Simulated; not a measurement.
# Simulated STM of Pt(110)-(1x2)-Br, longbridge site, part 2 of 2

What would an STM show on Pt(110)-(1x2)-Br, longbridge site at several biases?

Plane-wave DFT, PBEsol, built-in PAW (the session's first sound run).

So far. Step 2 (Relaxation): The work function of the upper face is 4.76 eV.

## (3) Band densities for the images (continued)

Band density in the ca plane at fractional y = 0.000, with atoms of Pt and Br within 0.2 Å of it.

Ten steps, logarithmic in the rise over the least value, from '0' (0.0 Å⁻³) to '9' (1.0 Å⁻³), each cell a mean:
```
35799997336888752468897532111111111111111111
24688885225787532356776432111111111111111111
23456543123465421223454321111111111111111111
12333322222233222222222211111111111111111111
11222222322211222222222111111111111111111111
11222222322211222222222111111111111111111111
12333322222233222222232211111111111111111111
23456643123465421223454321111111111111111111
24688885225787532356776432111111111111111111
35799997337888752468897532111111111111111111
35799997436888853589887532111111111111111111
34789996324787642589886432211111111111111111
24577764223565421367764222221111111111111111
22344432222233222234432233322111111111111111
12222222222212222222223332432111111111111111
11222222332211223221123410432111111111111111
12232222222212222222223333432111111111111111
23344432222233222234432233322111111111111111
24577764223565431367764222221111111111111111
34799996324787642589886432211111111111111111
35799997436888853589887532111111111111111111
```
Columns run along c (16.0 Å, from fractional 0.28 to 0.94 of the cell), rows up along a (7.8 Å). Atoms in or near the plane, at fractional coordinates: Pt at (0.35, 0.00), Pt at (0.35, 0.50), Pt at (0.46, 0.99), Pt at (0.46, 0.51), Pt at (0.58, 0.01), Pt at (0.58, 0.49), Br at (0.65, 0.25).

By hand: a state at energy E under a flat barrier decays with κ = 0.512 √(barrier in eV) Å⁻¹. For the window at +0.05 V the mean barrier is 4.76 − (+0.03) = 4.74 eV, so κ = 1.11 Å⁻¹ for states at the zone centre; the fit gives 1.29 Å⁻¹. It is larger, as for states with momentum along the surface, which decay faster.

Over the biases and setpoints the corrugation runs from 0.64 to 1.8 Å.

## (4) Varying the input

A run with a changed input: it repeats the earlier run that gave the images with kpoints.mp_grid.grid from [8, 22, 1] to [2, 6, 1]; its output block differs too.

The input, input.yaml:

```yaml
crystal:
  lattice:
    - [7.84, 0.0, 0.0]
    - [0.0, 2.7718585823, 0.0]
    - [0.0, 0.0, 24.2682878357]
  atoms:
    - { symbol: Pt, position: [0.0, 0.0, 0.3502513262] }
    - { symbol: Pt, position: [0.5, 0.0, 0.3502513262] }
    - { symbol: Pt, position: [0.25, 0.5, 0.4073599818] }
    - { symbol: Pt, position: [0.75, 0.5, 0.4073599818] }
    - { symbol: Pt, position: [-0.0078996637, 0.0, 0.4645045278] }
    - { symbol: Pt, position: [0.5078996637, 0.0, 0.4645045278] }
    - { symbol: Pt, position: [0.25, 0.5, 0.5181076161] }
    - { symbol: Pt, position: [0.75, 0.5, 0.53177433] }
    - { symbol: Pt, position: [0.013229656, 0.0, 0.5774976632] }
    - { symbol: Pt, position: [0.486770344, 0.0, 0.5774976632] }
    - { symbol: Br, position: [0.25, 0.0, 0.6476074857] }
kpoints:
  mp_grid: { grid: [2, 6, 1] }
hamiltonian:
  xc: pbesol
scf:
  occupations: { method: fermi_dirac, width: 0.05 }
  convergence: { dr2_threshold: 1.0e-09 }
  n_extra_bands: 23
efield:
  axis: 3
  dipole_correction: true
  ramp_position: 0.97
  ramp_width: 0.06
output:
  band_densities: [{ e_range: [-0.4, 0] }, { e_range: [0, 0.4] }]
  write_potential: true
  write_density: true
  volumetric_format: npy
```

On the command line:

```bash
> dft run input.yaml --threads 4 --pin off --max-ram 6144MiB --backend cpu --events-out ev --progress --plain --runs-dir out
```

Wall time 13 s (4 threads of Intel Xeon Platinum 8488C (Sapphire Rapids), shared host); peak memory 1.6 GiB.

| quantity | this run | earlier run | difference |
| --- | --- | --- | --- |
| work function, upper face (eV) | 4.852 | 4.760 | 0.092 |
| work function, lower face (eV) | 5.315 | 5.369 | -0.055 |
| dipole along the normal (e·Å) | 0.05556 | 0.07316 | -0.018 |
| decay constant at -0.4 V (Å⁻¹) | 1.313 | 1.286 | 0.027 |
| corrugation at -0.4 V, setpoint from 3 Å (Å) | 1.505 | 1.428 | 0.078 |
| decay constant at +0.4 V (Å⁻¹) | 1.213 | 1.217 | -0.0040 |
| corrugation at +0.4 V, setpoint from 3 Å (Å) | 1.556 | 1.518 | 0.039 |

What moves beyond 0.01 in its unit (for the dipole 0.5 % and 5e-5 e·Å, for corrugations under 0.1 Å a tenth of their size): dipole along the normal (-0.0176 e·Å), work function, upper face (+0.0921 eV), corrugation at -0.4 V, setpoint from 3 Å (+0.078 Å), work function, lower face (-0.0545 eV) and corrugation at +0.4 V, setpoint from 3 Å (+0.0386 Å), among others.

The change shows in the results, which are not taken further.

## (5) A changed input

Another changed input: it repeats the earlier run that gave the images with scf.n_extra_bands from 23 to 32, scf.occupations.method from fermi_dirac to gaussian and scf.occupations.width from 0.05 to 0.2; its output block differs too.

Edit input.yaml of step 4 so:

```diff
@@ -18,3 +18,3 @@
 kpoints:
-  mp_grid: { grid: [2, 6, 1] }
+  mp_grid: { grid: [8, 22, 1] }
 hamiltonian:
@@ -22,5 +22,5 @@
 scf:
-  occupations: { method: fermi_dirac, width: 0.05 }
+  occupations: { method: gaussian, width: 0.2 }
   convergence: { dr2_threshold: 1.0e-09 }
-  n_extra_bands: 23
+  n_extra_bands: 32
 efield:
```

Elapsed: 1.9 min, on 4 threads; peak memory 4.4 GiB.

| quantity | this run | earlier run | difference |
| --- | --- | --- | --- |
| work function, upper face (eV) | 4.765 | 4.760 | 0.0046 |
| work function, lower face (eV) | 5.366 | 5.369 | -0.0033 |
| dipole along the normal (e·Å) | 0.07221 | 0.07316 | -9.6e-4 |
| decay constant at -0.4 V (Å⁻¹) | 1.287 | 1.286 | 6.4e-4 |
| corrugation at -0.4 V, setpoint from 3 Å (Å) | 1.425 | 1.428 | -0.0021 |
| decay constant at +0.4 V (Å⁻¹) | 1.217 | 1.217 | 9.8e-5 |
| corrugation at +0.4 V, setpoint from 3 Å (Å) | 1.517 | 1.518 | -8.0e-4 |

What moves beyond 0.01 in its unit (for the dipole 0.5 % and 5e-5 e·Å, for corrugations under 0.1 Å a tenth of their size): dipole along the normal (-0.000957 e·Å).

The change shows in the results, which are not taken further.

## (6) Results

| Item | Value |
| --- | --- |
| work function | 4.76 eV |
| filled states, sample bias -0.05 V, setpoint the mean density at 3 Å | corrugation 1.1 Å, highest over Br |
| filled states, sample bias -0.05 V, setpoint the mean density at 5 Å | corrugation 0.64 Å, highest over Br |
| filled states, sample bias -0.4 V, setpoint the mean density at 3 Å | corrugation 1.4 Å, highest over Br |
| filled states, sample bias -0.4 V, setpoint the mean density at 5 Å | corrugation 1.1 Å, highest over Br |
| filled states, sample bias -1.2 V, setpoint the mean density at 3 Å | corrugation 1.4 Å, highest over Br |
| filled states, sample bias -1.2 V, setpoint the mean density at 5 Å | corrugation 0.95 Å, highest over Br |
| empty states, sample bias +0.05 V, setpoint the mean density at 3 Å | corrugation 1.6 Å, highest over Br |
| empty states, sample bias +0.05 V, setpoint the mean density at 5 Å | corrugation 0.71 Å, highest over Br |
| empty states, sample bias +0.4 V, setpoint the mean density at 3 Å | corrugation 1.5 Å, highest over Br |
| empty states, sample bias +0.4 V, setpoint the mean density at 5 Å | corrugation 0.90 Å, highest over Br |
| empty states, sample bias +1.2 V, setpoint the mean density at 3 Å | corrugation 1.8 Å, highest over Br |
| empty states, sample bias +1.2 V, setpoint the mean density at 5 Å | corrugation 1.2 Å, highest over Br |

**Reading.** The bright spots lie over Br in the filled states and over Br in the empty states, with corrugations from 0.64 to 1.8 Å. Between 3 and 5 Å the density falls as exp(−2κz) with κ from 1.13 to 1.31 Å⁻¹, so the current drops by a factor of 9.6 to 14 per ångström. Windows of 0.1 eV or less hold few states of the mesh, so their images are sensitive to sampling. The Tersoff-Hamann model takes an s-wave tip and leaves out forces between tip and sample. The in-plane cell was held at the value typed in, not relaxed. Spin-orbit coupling is left out, which matters for the bands of elements this heavy.

[Logs are printed without paths, hosts, clocks, repeated set-up lines and the standing remarks that a program may print on its own settings, such as how far it seeks lower states.]

[Hosts, paths, dates, database ids (printed as entryN), source tags and the programs' standing remarks are cut or masked in the printed files.]
